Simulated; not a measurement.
# Relaxing random wurtzite alloy of AlN and GaN (72 atoms), part 2 of 2

Aim: bring random wurtzite alloy of AlN and GaN (72 atoms) to a nearby minimum of the energy and see what moves.

Kohn-Sham DFT, PBE, PAW (set soft_2), plane waves.

The cell: 27 Al, 36 N and 9 Ga. The host structure and its lattice constant were typed by rule, without a check against the phase diagram. Sampling is at Γ alone, for a cell whose shortest periodic width is 8 Å.

So far. Step 3 (Relaxation): The relaxation changed the energy by -19.4 meV/atom, and atoms moved by 0.049 Å r.m.s., 0.095 Å at most.

## 5. Single point at the relaxed geometry

One more single point at the end of the walk gives the fuller output and checks the residual forces.

The input, input.yaml:

```yaml
crystal:
  lattice:
    - [9.3939, 0.0, 0.0]
    - [-4.69695, 8.13536, 0.0]
    - [0.0, 0.0, 10.0656]
  atoms:
    - { symbol: Al, position: [0.00279, 0.0012, 0.0001] }
    - { symbol: "N", position: [0.11143, 0.22326, 0.05688] }
    - { symbol: Al, position: [0.11287, 0.22388, 0.24634] }
    - { symbol: "N", position: [0.00698, 0.00432, 0.30458] }
    [... 62 atom lines left out ...]
    - { symbol: Ga, position: [0.77737, 0.88806, 0.25011] }
    - { symbol: "N", position: [0.66326, 0.66075, 0.31127] }
    - { symbol: Al, position: [0.666, 0.66542, 0.50044] }
    - { symbol: "N", position: [0.7733, 0.88706, 0.55318] }
    - { symbol: Ga, position: [0.77961, 0.8894, 0.74745] }
    - { symbol: "N", position: [0.66391, 0.66105, 0.80467] }
kpoints:
  mp_grid: { grid: [1, 1, 1] }
hamiltonian:
  xc: pbe
scf:
  occupations: { method: fixed }
output:
  forces: true
  stress: true
  populations: true
  dos:
    method: { smearing: { sigma: 0.15 } }
    de: 0.1
    projected: { site_lists: { Al: [Al], Ga: [Ga], "N": ["N"] } }
  eigenvalues: true
  write_density: true
  write_potential: true
  volumetric_format: npy
```

On the command line:

```bash
dft run input.yaml --threads 4 --pin off --max-ram 8192MiB --backend cpu --events-out ev --progress --plain --runs-dir out
```

Numbers of over 12 decimals in the logs are rounded to 6 here.

The program printed:

```text
[...]
Crystal: 72 atoms, lattice volume = 769.241 Å³
Basis set: ecut = 420 eV, 14937 PW (Γ), exchange–correlation on 128×128×144 points (8 copies of the dense FFT grid, shifted against one another)
Bands: 261, of which v1, the nominal top of the filled ones, is band 189 counted from 1 (188 counted from 0)
Symmetry: 1 space group operations
[...]
k-points: 1
[...]
SCF iter   1: F=—  HF=-62461.794297 eV  |F-HF|=—  |Δ(HF+E_count)|=         —  Δρ=4.25e-3  dr2=1.42e-1  ethr=1.77e-3  ⟨swp⟩=5.0  Hψ=933  notcnv=0  defer=66
[...]
SCF iter   8: F=-62461.759109 eV  HF=-62461.759109 eV  |F-HF|=4.00e-9  |Δ(HF+E_count)|=   1.45e-7  Δρ=2.19e-6  dr2=3.92e-8  ethr=2.65e-11  ⟨swp⟩=21.0  Hψ=2242  notcnv=0
SCF 1 converged in 8 iterations: F = -62461.759109 eV  dr2 = 3.92e-8
[...]
SCF converged after 8 iterations
Free energy (F): -62461.759109 eV
[...]
Internal energy: -62461.759109 eV  (E = F + TS)
E sigma→0 (E₀):  -62461.759109 eV
Fermi energy:    7.904490 eV
[...]
--- Forces (eV/Å), atoms counted from 1 ---
  atom   1  Al     0.02771107     0.01731589     0.02037944
  atom   2  N     -0.01296013    -0.01836267    -0.00300727
  atom   3  Al     0.00708516     0.01648249    -0.01494987
  atom   4  N     -0.00294030    -0.01013431     0.01048839
  atom   5  Ga     0.00456618     0.02908640     0.00122193
  atom   6  N      0.00123050    -0.02473671     0.00061639
  atom   7  Al     0.00250656     0.01887162     0.04175792
  atom   8  N     -0.01390303    -0.01458607    -0.00801535
  atom   9  Al     0.00592963     0.00085364    -0.02016804
  atom  10  N     -0.00695666     0.00324083     0.00252329
  atom  11  Al     0.01852108     0.00126861    -0.00186751
  atom  12  N      0.01116720     0.01059564    -0.01373103
  atom  13  Ga     0.01712073    -0.00567104     0.02517799
  atom  14  N     -0.00789512     0.00971749    -0.01212722
[...]
atom  71  Ga     0.00537866     0.00950637     0.00486151
  atom  72  N      0.00862967     0.01455492     0.00218018
  max |Σ_I F_I| component: 1.73e-4 eV/Å
--- Stress (GPa, compression-positive) ---
        4.955012      -0.024798       0.007209
       -0.024793       4.943774      -0.014546
        0.007209      -0.014551       3.229274
  P = ⅓ Tr σ = 4.3760 GPa (43.760 kbar)
--- Band table (eV) ---
[...]
--- Löwdin populations: 72 sites ---
  site symbol       q [e]
     0     Al      1.8731
     1      N      6.0447
     2     Al      1.8701
[...]
71      N      5.9058
  spilling = 0.005525 (of n_electrons = 378.000000)
```

It took 8.8 s on 4 threads of Arm Neoverse V1, shared host; peak memory 0.93 GiB.

Numbers from this run:

- free energy: -62461.7591 eV
- free energy per atom: -867.5244 eV/atom
- SCF cycles: 8
- pressure: 4.376 GPa
- r.m.s. force component: 0.01323 eV/Å
- longest force: 0.04687 eV/Å
- Fermi energy: 7.904 eV
- gap (highest filled to lowest empty level): 3.484 eV
- spilling of the projection: 0.005525

Löwdin charges by element (they lack the spilled electrons, 0.029 e an atom on average):

```csv
element,coordination,atoms,mean charge (e),spread,least,most
Al,all,27,1.12,0.0062,1.11,1.14
Ga,all,9,0.766,0.0054,0.758,0.774
N,all,36,-0.974,0.0635,-1.05,-0.830
```

Charge against the make-up of the first shell:

```csv
Ga neighbours of N,atoms,mean charge (e)
0,12,-1.04
1,15,-0.975
2,6,-0.906
3,3,-0.832
```

States in the cell by windows of 1 eV, zero at the Fermi level; the larger projections on atomic orbitals stand beside the total:

```csv
from (eV),to (eV),total,N p,Al p,Al s
-10,-7,0.0,0.0,0.0,0.0
-7,-6,2.0,1.1,0.3,0.2
-6,-5,19.4,11.3,1.4,1.2
-5,-4,49.5,31.6,6.7,5.9
-4,-3,23.0,15.7,2.3,1.8
-3,-2,17.5,13.6,2.4,0.3
-2,-1,61.9,51.5,6.3,0.5
-1,0,40.9,36.8,1.7,0.1
0,1,1.7,1.6,0.0,0.0
1,3,0.0,0.0,0.0,0.0
3,4,2.0,0.1,0.0,0.6
4,5,1.6,0.1,0.8,0.0
```

With fixed occupations the program's Fermi level is the highest filled level; weight inside the gap is the broadening of levels at its edges.

Between -16 and -10 eV lie 162 more states.

The levels nearest the highest filled one (over half full), pooled over k-points and spins:

```csv
level less the highest filled one (eV),occupation
-0.510,2
-0.448,2
-0.400,2
-0.138,2
-0.128,2
0,2
3.48,0
4.99,0
5.02,0
5.32,0
5.35,0
5.37,0
```

Valence density in the ac plane at fractional y = 0.000, with atoms of Al and N and Ga within 0.2 Å of it. It is the smooth field of the valence electrons, not physical close to the nuclei.

Ten steps, logarithmic in the rise over the least value, from '_' (0 e/Å³) to '@' (34 e/Å³), each cell a mean:
```
______________________________::**%%##::..__________
....__________......__________..::--::..__________..
--::..______..::----..________..::::::..________..::
====::______::--====--..______::======::..____..::==
++==::..__..::==++++--........::==++==--........--==
==--::..____..--==--::........::--==--::........::--
......________........__..........::................
____________________________________________________
____________________________________________________
....__......____________......__________......____..
++--..........________..........______..........::==
@@**::........________........__________........--%%
%%++::________________________________________..--##
--::..__________....____________......__________..::
::::..______..::::::..________..::--::..________..::
==--::______..--====--..____..::==++==::..____..::==
++==::..__..::==++++--::____..--==++==--........--==
==--::..____..--====::..____..::--==--::........::--
::....________........________..........__..........
____________________________________________________
____________________________________________________
______......__________........__......__........____
____..........________..........--++==::..........__
______........________........::##@@%%--........____
```
Columns run along a (9.4 Å), rows up along c (10.1 Å). Atoms in or near the plane, at fractional coordinates: Al at (0.00, 0.00), N at (0.01, 0.30), Ga at (0.00, 0.50), N at (0.01, 0.81), Al at (0.33, 0.00), N at (0.33, 0.31), Al at (0.33, 0.50), N at (0.33, 0.81), Ga at (0.67, 0.00), N at (0.66, 0.31), Al at (0.67, 0.50), N at (0.67, 0.81).

Electrostatic potential energy in the ac plane at fractional y = 0.000, with atoms of Al and N and Ga within 0.2 Å of it. With pseudopotentials it is smooth inside the atoms' cores, unlike the true potential.

Ten even steps from '_' (-42 eV) to '@' (11 eV), each cell a mean:
```
%%**##@@@@@@##**####**%%@@@@@@**++++++**%%@@@@%%**##
**##%%@@@@@@@@##**####@@@@@@@@%%******%%@@@@@@@@%%##
##%%@@@@@@@@@@%%####@@@@@@@@@@@@%%##%%@@@@@@@@@@@@%%
..==%%@@@@@@@@++....##@@@@@@@@@@==..--%%@@@@@@@@%%::
__..##@@%%%%%%--____++@@%%%%@@%%..____##@@%%%%@@##__
--**%%%%##%%%%##====%%%%####%%%%++::==%%%%####%%%%++
@@@@@@%%##%%@@@@@@@@@@@@%%##%%@@@@@@@@@@%%####%%@@@@
@@@@@@@@@@@@@@@@@@@@@@@@@@@@@@@@@@@@@@@@@@@@@@@@@@@@
@@@@@@@@@@@@@@@@@@@@@@@@@@@@@@@@@@@@@@@@@@@@@@@@@@@@
##%%@@@@@@@@@@%%####%%@@@@@@@@@@%%##%%@@@@@@@@@@@@%%
++++##@@@@@@%%********%%@@@@@@##******##@@@@@@@@##++
++++**@@@@@@##**%%%%**##@@@@%%**##%%##**%%@@@@%%++++
++++**@@@@@@##**####**%%@@@@@@####%%##**%%@@@@%%**++
****%%@@@@@@%%##****##@@@@@@@@%%##**##%%@@@@@@@@##**
##%%@@@@@@@@@@@@####@@@@@@@@@@@@%%##%%@@@@@@@@@@@@%%
..==@@@@@@@@@@++....**@@@@@@@@%%--__--%%@@@@@@@@%%--
__..##@@%%%%%%--____==@@%%%%@@##..__..##@@%%%%@@**__
::++%%%%##%%%%##----##%%####%%%%++--++%%%%####%%%%==
@@@@@@%%##%%@@@@@@@@@@@@%%%%%%@@@@@@@@@@%%%%%%@@@@@@
@@@@@@@@@@@@@@@@@@@@@@@@@@@@@@@@@@@@@@@@@@@@@@@@@@@@
@@@@@@@@@@@@@@@@@@@@@@@@@@@@@@@@@@@@@@@@@@@@@@@@@@@@
##%%@@@@@@@@@@%%####%%@@@@@@@@@@%%##%%@@@@@@@@@@@@%%
****##@@@@@@%%********%%@@@@@@##++++++##@@@@@@@@##**
%%####@@@@@@####%%%%**##@@@@%%**++++++**%%@@@@%%**%%
```
Columns run along a (9.4 Å; values clipped at the 3rd and 97th percentile), rows up along c (10.1 Å). Atoms in or near the plane, at fractional coordinates: Al at (0.00, 0.00), N at (0.01, 0.30), Ga at (0.00, 0.50), N at (0.01, 0.81), Al at (0.33, 0.00), N at (0.33, 0.31), Al at (0.33, 0.50), N at (0.33, 0.81), Ga at (0.67, 0.00), N at (0.66, 0.31), Al at (0.67, 0.50), N at (0.67, 0.81).

Mean Löwdin charges: Al +1.12, Ga +0.77, N -0.97 e (they miss 0.55 % of the electrons, so they add up to more than the cell's charge). The charge on N changes by +0.070 e for each Ga neighbour that takes the place of another kind, on average.

A closer look about Ga51, one of the 9 Ga atoms: 10 atoms, nearest first, numbered in the order of the input, with positions taken from that point.

```csv
atom,x,y,z,distance (Å),bonds,Löwdin charge (e)
Ga51,0.00,0.00,0.00,0.00,4,0.76
N52,-0.03,-1.84,0.63,1.94,4,-0.90
N12,1.62,0.91,0.57,1.95,4,-0.90
N60,-1.60,0.91,0.64,1.95,4,-0.98
N50,0.01,0.03,-1.95,1.95,4,-0.91
Al57,-1.56,0.90,-2.51,3.09,4,1.12
Al9,1.58,0.91,-2.51,3.10,4,1.12
Al59,-1.55,2.69,0.03,3.11,4,1.12
Ga49,0.00,-1.82,-2.52,3.11,4,0.77
Al53,0.00,-1.82,2.53,3.11,4,1.14
```

The column of bonds counts only the pairs N-Al within 2.33 Å, N-Ga within 2.38 Å; other neighbours, such as metal atoms beside each other in a compound, aren't counted, and periodic images can show an atom twice.

## 6. What came out

```yaml
energy_change_in_the_relaxation: -19.42 meV/atom
r_m_s_displacement: 0.0485 Å
largest_displacement: 0.0948 Å
free_energy_per_atom: -867.5244 eV/atom
density: 4.016 g/cm³
pressure: 4.376 GPa
r_m_s_force_component: 0.01323 eV/Å
spacing_of_highest_filled_and_lowest_empty_level: 3.484 eV
wall_time_of_the_3_dft_runs: 28 s
```

Relaxation lowers the energy by 19.4 meV/atom and moves atoms by 0.049 Å r.m.s.; the r.m.s. force component goes from 0.54 to 0.013 eV/Å. By the final cutoffs no bond was broken or made. First to last step the energy falls by 1.398 eV; the largest move, 0.09 Å, is that of N4. The N-Ga bonds change most in mean length: from 1.913 Å (spread 0.022) to 1.947 Å (spread 0.008). Counting bonds as in the table, all Al atoms have 4, all Ga atoms have 4 and all N atoms have 4 bonded neighbours. The highest filled and lowest empty levels differ by 3.48 eV at Γ alone; the mesh holds the band edges only if they fold onto it, so the gap at this level can be narrower or closed, while semilocal functionals tend to narrow gaps against experiment.

Caveats: The pressure of 4.4 GPa says that the cell would expand at this level of theory.

[Logs are printed without paths, hosts, clocks, repeated set-up lines and the standing remarks that a program may print on its own settings, such as how far it seeks lower states.]

[Hosts, paths, dates, database ids (printed as entryN), source tags and the programs' standing remarks are cut or masked in the printed files.]
